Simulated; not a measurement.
# How settings change the result for amorphous Si (132 atoms), part 2 of 2

Aim: see how far forces, energy, pressure and gap of amorphous Si (132 atoms) move when the settings change, and what each change costs.

Kohn-Sham DFT, PBE, PAW (set soft_2), plane waves.

The cell: 132 Si. The quench rate of 20 K/ps far exceeds what a furnace or splat quench reaches. The starting topology of bonds comes from the classical model. Sampling is at Γ alone, for a cell whose shortest periodic width is 14 Å.

So far. Step 5 (Functional r2SCAN (500 eV)): Forces differ from the reference by 66 meV/Å r.m.s., 14 % of their size; the pressure by -1.1 GPa and the level spacing by +0.020 eV. It took 1.7 min and 13 cycles; the reference's time can't be set against it, since the two runs asked for unlike analyses. Step 6 (Functional LDA): Forces differ from the reference by 35 meV/Å r.m.s., 7.2 % of their size; the pressure by -3.2 GPa and the level spacing by -0.0074 eV.

## (7) Functional PBEsol

PBEsol restores the gradient expansion of exchange for slowly varying densities and usually gives shorter bonds in solids than PBE.

This step: Kohn-Sham DFT, PBEsol, PAW (set soft_2), plane waves.

Contents of input.yaml:

```yaml
crystal:
  lattice:
    - [13.9657, 0.0, 0.0]
    - [0.0, 13.9657, 0.0]
    - [0.0, 0.0, 13.9657]
  atoms:
    [... the 132 atom lines of step 2 ...]
kpoints:
  mp_grid: { grid: [1, 1, 1] }
hamiltonian:
  xc: pbesol
scf:
  occupations: { method: gaussian, width: 0.025 }
output:
  forces: true
  stress: true
  populations: true
  dos:
    method: { smearing: { sigma: 0.08 } }
    de: 0.1
    projected: { site_lists: { Si: [Si] } }
  eigenvalues: true
```

Launch:

```
dft run input.yaml --threads 4 --pin off --max-ram 8192MiB --backend cpu --events-out ev --progress --plain --runs-dir out
```

Numbers of over 12 decimals in the logs are rounded to 6 here.

Log:

```text
[...]
Crystal: 132 atoms, lattice volume = 2723.881 Å³
Basis set: ecut = 420 eV, 52971 PW (Γ), exchange–correlation on 192×192×192 points (8 copies of the dense FFT grid, shifted against one another)
Bands: 396, of which v1, the nominal top of the filled ones, is band 264 counted from 1 (263 counted from 0)
Symmetry: 1 space group operations
[...]
k-points: 1
[...]
SCF iter   1: F=—  HF=-82004.575997 eV  |F-HF|=—  |Δ(HF+E_count)|=         —  Δρ=3.95e-3  dr2=1.25e0  ethr=1.77e-3  ⟨swp⟩=6.0  Hψ=1840  notcnv=0  defer=64
[...]
SCF iter   9: F=—  HF=-82004.364195 eV  |F-HF|=—  |Δ(HF+E_count)|=   2.66e-7  Δρ=9.29e-7  dr2=1.19e-7  ethr=1.84e-10  ⟨swp⟩=3.0  Hψ=554  notcnv=0  defer=121
SCF iter  10: F=-82004.364195 eV  HF=-82004.364195 eV  |F-HF|=4.09e-9  |Δ(HF+E_count)|=   3.38e-8  Δρ=3.23e-7  dr2=1.35e-8  ethr=1.89e-11  ⟨swp⟩=17.0  Hψ=2323  notcnv=0
SCF 1 converged in 10 iterations: F = -82004.364195 eV  dr2 = 1.35e-8
[...]
SCF converged after 10 iterations
Free energy (F): -82004.364195 eV
[...]
Internal energy: -82004.360299 eV  (E = F + TS)
E sigma→0 (E₀):  -82004.362247 eV
Entropy (-TS):   -0.003896 eV (-0.030 meV/atom)
Fermi energy:    6.139006 eV
[...]
Σ components = -82004.364195   (vs F -82004.364195, Δ=0.00e0)
--- Forces (eV/Å), atoms counted from 1 ---
  atom   1  Si     0.43070026    -0.08575407     0.52968687
  atom   2  Si     0.47287307    -0.19088898    -0.42990409
  atom   3  Si    -0.35270921     0.76489774    -0.01697011
  atom   4  Si     0.32389015    -0.26496523     0.17126618
[...]
atom 132  Si     0.52496425     0.14605335     0.64006837
  max |Σ_I F_I| component: 1.08e-5 eV/Å
--- Stress (GPa, compression-positive) ---
       -2.139886       0.601880       0.066455
        0.601880      -2.126816       0.872295
        0.066455       0.872295      -2.500706
  P = ⅓ Tr σ = -2.2558 GPa (-22.558 kbar)
--- Band table (eV) ---
[...]
--- Löwdin populations: 132 sites ---
  site symbol       q [e]
     0     Si      3.9578
     1     Si      3.9694
     2     Si      3.9207
[...]
131     Si      3.9639
  spilling = 0.011319 (of n_electrons = 528.000000)
```

The job ended after 42 s (4 threads of AMD EPYC 7B13 (Zen 3), shared host; peak memory 3.1 GiB).

Forces differ from the reference by 17 meV/Å r.m.s., 3.6 % of their size; the pressure by -1.8 GPa.

Runs without a result: functional HSE06 (refused); functional HSE06 (refused).

## (8) All settings compared

Each row is set against the plane-wave reference (Kohn-Sham DFT, PBE, PAW (set soft_2), plane waves; r.m.s. force component 0.478 eV/Å). Times are for 4 threads of AMD EPYC 7B13 (Zen 3), shared host. The reference's time includes grids, which some other runs skip.

```tsv
run	Δ force, r.m.s. (meV/Å)	share of r.m.s. force (%)	Δ pressure (GPa)	Δ gap (eV)	cycles	time	host memory (GiB)
reference	-	-	-	-	10	44 s	3.1
functional r2SCAN (500 eV)	65.9	13.8	-1.14	0.0203	13	1.7 min	7.1
functional LDA	34.6	7.23	-3.17	-0.0074	9	39 s	2.9
functional PBEsol	17.3	3.62	-1.81	-0.0043	10	42 s	3.1
```

## (9) What the reference run shows

With the settings judged, the reference run is read for its physics.

Neighbours are counted within 2.93 Å (Si-Si).

Length of the force by element and coordination:

```tsv
element	coordination	atoms	mean length of the force (eV/Å)	spread	least	most
Si	all	132	0.754	0.344	0.105	2.21
Si	4	114	0.761	0.354	0.105	2.21
Si	5	18	0.710	0.275	0.219	1.23
```

The mean of these charges, 0.046 e, is only the charge that the projection spills.

Löwdin charges by element and coordination (they lack the spilled electrons, 0.046 e an atom on average):

```tsv
element	coordination	atoms	mean charge (e)	spread	least	most
Si	all	132	0.046	0.0247	-0.0271	0.128
Si	4	114	0.0466	0.0231	-0.0122	0.128
Si	5	18	0.0421	0.0327	-0.0271	0.0934
```

Density of states as counts of states in windows of 1 eV (from the Fermi level), total and the larger projections:

```tsv
from (eV)	to (eV)	total	Si p	Si s
-13	-12	2.0	0.1	1.9
-12	-11	25.7	6.7	18.9
-11	-10	27.6	8.4	19.0
-10	-9	44.3	15.1	28.9
-9	-8	37.4	14.4	22.8
-8	-7	27.9	12.6	15.1
-7	-6	37.8	19.8	17.8
-6	-5	38.1	24.3	13.5
-5	-4	47.5	39.2	7.9
-4	-3	67.3	60.3	6.3
-3	-2	77.5	71.4	5.1
-2	-1	64.5	59.6	3.6
-1	0	29.3	25.4	3.0
0	1	35.6	23.9	8.7
1	2	65.9	41.9	15.4
2	3	86.7	55.3	15.1
```

The curve was stored every 0.100 eV, coarse against its broadening of 0.08 eV, so these counts are rough.

The levels nearest the highest filled one (over half full), pooled over k-points and spins:

```tsv
level less the highest filled one (eV)	occupation
-0.502	2
-0.394	2
-0.242	2
-0.183	2
-0.0992	2
0	1.97
0.0747	0.035
0.113	0
0.174	0
0.218	0
0.261	0
0.429	0
```

Valence density in the ac plane at fractional y = 0.132, with atoms of Si within 0.2 Å of it. It is the smooth field of the valence electrons, not physical close to the nuclei.

Ten even steps from '0' (0.02 e/Å³) to '9' (0.55 e/Å³), each cell a mean:
```
433333466556544443210000124442111124554
111122465336532222100000246655433333321
000011245666321011110001357767776555310
000011122332100001121111235555784135420
001223211111000001233211112212366665310
012456531000000123566542110001258985200
125532453111112245633553100001357775311
468854786433333345644653100012564357644
589866788667753223479852100012466578885
156422356325642101358763100001223335662
553111247755421001355555310000000011355
431001257874210012356786310000000000124
110012467753111223445554210000000111111
011235776553334666443333210000013554210
123568876443357997555554310000025896311
135666542212235655567655531000013564211
356754210001122222246313531000001222111
578742110112221100125555521000000011224
435753222334321100012444211011000012356
535776556765322100011221111233211111357
765567524764222221111111124676321112346
643346544542112444211001136886321123567
643224565421124676410000135664211135534
654323345443235786310000123442100136655
```
Columns run along a (14.0 Å), rows up along c (14.0 Å). Atoms in or near the plane, at fractional coordinates: Si at (0.19, 0.13), Si at (0.26, 0.59), Si at (0.00, 0.60), Si at (0.03, 0.20), Si at (0.57, 0.31), Si at (0.51, 0.71), Si at (0.13, 0.71), Si at (0.86, 0.84).

Electrostatic potential energy in the ac plane at fractional y = 0.132, with atoms of Si within 0.2 Å of it. With pseudopotentials it is smooth inside the atoms' cores, unlike the true potential.

Ten even steps from '0' (-47 eV) to '9' (10 eV), each cell a mean:
```
899999985236898888999999999889999999878
999999962003799999999999986557999899999
999999986447899999999999985347875347899
999999999999999999999999998788850003899
999999999999999999999999999999974226899
999755789999999999865789999999998788999
997300169999999998400269999999974358999
888410378999999998410379999999840016898
257877887445899999877889999999874358862
016899984001589999987678999999999899720
358999986324799999862137999999999999863
899999998888999999974357999999999999998
999999865689999999998889999999999999999
999998753589999887889999999999999999999
998778877899988887889888999999999888999
997657899999988889987323799999999889999
998778999999999999984000489999999999999
666899999999999999997434799999999999998
001589999998889999999989999999999999985
102688655788889999999999999999999999985
777885100489999999999999999889999999998
899996201589999888999999987678999998756
489998877899999888999999987678999986200
689999998889998888999999999889999997312
```
Columns run along a (14.0 Å; values clipped at the 3rd and 97th percentile), rows up along c (14.0 Å). Atoms in or near the plane, at fractional coordinates: Si at (0.19, 0.13), Si at (0.26, 0.59), Si at (0.00, 0.60), Si at (0.03, 0.20), Si at (0.57, 0.31), Si at (0.51, 0.71), Si at (0.13, 0.71), Si at (0.86, 0.84).

Löwdin charges run from -0.03 to +0.13 e, about a mean that is the spilled charge alone. Within 0.4 eV of the Fermi level the largest share is Si p (80 % of the projected weight).

## (10) Structure statistics

Bonds and neighbours are counted at the geometry of the runs.

Density 2.26 g/cm³, 20.64 Å³ an atom.

Pair distribution function in bins of 0.2 Å:

```tsv
r (Å)	total
2.20	0.41
2.40	4.98
2.60	0.42
2.80	0.08
3.00	0.07
3.20	0.25
3.40	0.72
3.60	1.23
3.80	2.11
4.00	1.90
4.20	1.00
4.40	0.91
4.60	0.77
4.80	0.78
5.00	0.77
5.20	0.81
5.40	0.96
5.60	1.12
5.80	1.11
6.00	1.23
6.20	0.97
6.40	0.74
6.60	0.89
6.80	0.94
```

Bonds by pair of elements; cutoffs follow the first minimum of g(r), held within bounds set by covalent radii, and pairs that aren't listed don't count as bonded:

```tsv
pair A-B	cutoff (Å)	bonds	mean length (Å)	spread (Å)	shortest (Å)	B about A	A about B
Si-Si	2.93	273	2.40	0.089	2.23	4.14	4.14
```

How many atoms have how many bonded neighbours:

```tsv
element	mean	4	5
Si	4.14	114	18
```

Bond angles, per cent of each kind in bins of 5°:

```tsv
angle (°)	Si-Si-Si
45–50	0.1
50–55	0.1
55–60	0.5
60–65	0.8
65–70	0.2
70–75	0.2
75–80	1.6
80–85	1.4
85–90	4.8
90–95	5.7
95–100	9.7
100–105	13.0
105–110	18.1
110–115	16.9
115–120	10.0
120–125	6.1
125–130	4.0
130–135	2.5
135–140	1.5
140–145	1.0
145–150	0.6
150–155	0.5
155–160	0.6
160–165	0.1
```

Bond angles (no mean is given where the spread exceeds 20°):

```tsv
angle	count	mean (°)	spread (°)
Si-Si-Si	864	108	15.1
```

Bond length by coordination (bonds to H left out):

```tsv
element	coordination	atoms	mean bond length (Å)
Si	4	114	2.39
Si	5	18	2.48
```

Rings of the network by King's shortest-path rule, up to 12 atoms, one path for each pair of neighbours; H, halogens, alkali and alkaline-earth atoms are left out, and the last column divides by all other atoms, bonded or not:

```tsv
ring size (atoms)	rings	per network atom
3	5	0.038
4	9	0.068
5	79	0.598
6	129	0.977
7	48	0.364
8	6	0.045
```

The first maximum of g(r) stands at about 2.4 Å. By these cutoffs 86 % of Si atoms have 4 bonded neighbours. The Si-Si-Si angle averages 108° with a spread of 15°. Bonds at Si atoms with 4 neighbours average 2.39 Å, against 2.48 Å at those with 5. Rings of 6 atoms are the most common (47 % of those counted); sizes run from 3 to 8.

A closer look about Si47, which has 5 bonded neighbours where the commonest count for Si is 4: 12 atoms, nearest first, numbered in the order of the input, with positions taken from that point.

```tsv
atom	x	y	z	distance (Å)	bonds	Löwdin charge (e)	Fx	Fy	Fz (eV/Å)
Si47	0.00	0.00	0.00	0.00	5	0.06	0.14	0.11	0.26
Si26	-1.24	0.24	-1.96	2.33	5	0.09	0.59	-0.66	-0.45
Si20	1.38	-1.92	-0.56	2.43	5	0.06	-0.08	1.09	-0.58
Si33	-0.89	0.95	2.06	2.44	4	0.06	0.11	-0.53	-0.27
Si43	1.37	1.97	-0.56	2.46	5	-0.01	0.36	-0.10	0.07
Si7	-1.93	-1.99	-0.51	2.82	5	-0.03	-0.59	-0.17	0.23
Si46	-0.27	-2.77	-1.86	3.35	4	0.11	-0.12	-0.49	-0.63
Si24	0.39	1.88	-2.83	3.42	4	0.09	-0.42	0.06	0.04
Si93	-0.37	3.63	-0.42	3.67	4	0.06	-0.10	0.03	0.09
Si16	0.73	0.21	3.61	3.68	4	0.03	0.50	-0.47	0.59
Si92	2.65	-1.03	-2.41	3.72	4	-0.01	0.29	-0.08	0.65
Si34	-0.86	-3.46	1.15	3.75	4	0.07	-0.45	0.25	-0.21
```

The column of bonds counts only the pairs Si-Si within 2.93 Å; other neighbours, such as metal atoms beside each other in a compound, aren't counted, and periodic images can show an atom twice.

## (11) What came out

| Quantity | Value |
| --- | --- |
| free energy per atom | -635.5514 eV/atom |
| pressure | -0.4468 GPa |
| r.m.s. force component | 0.4785 eV/Å |
| spacing of highest filled and lowest empty level | 0.0747 eV |
| wall time of the 4 DFT runs | 3.8 min |

**Reading.** Changes of model move the forces as follows: functional PBEsol (3.6 %), functional LDA (7.2 %) and functional r2SCAN (500 eV) (14 %). No finished run tests a higher cutoff or a denser k-mesh on its own, so convergence there is open.

The highest filled and lowest empty levels lie only 0.075 eV apart (at Γ alone), which on so few k-points needn't be a gap. By these cutoffs 86 % of Si atoms have 4 bonded neighbours.

**Limits.** The force components of 0.48 eV/Å r.m.s. hold both thermal displacement and the mismatch between the potential that made the cell and DFT. The pressure of a single frame lacks the kinetic term.

Against the measurements quoted at the start:

```tsv
quantity	measured	this cell	difference	method of the measurement
number of Si about Si	3.9	4.14	+6.1 %	X-ray diffraction
```

The cell differs from the measured neighbour counts by up to 6.1 %. The network comes from the model that made the cell; DFT did not move the atoms, so distances and counts test that model. Our coordination numbers hang on a cutoff, and experiments count neighbours in their own ways.

[Logs are printed without paths, hosts, clocks, repeated set-up lines and the standing remarks that a program may print on its own settings, such as how far it seeks lower states.]

[Hosts, paths, dates, database ids (printed as entryN), source tags and the programs' standing remarks are cut or masked in the printed files.]
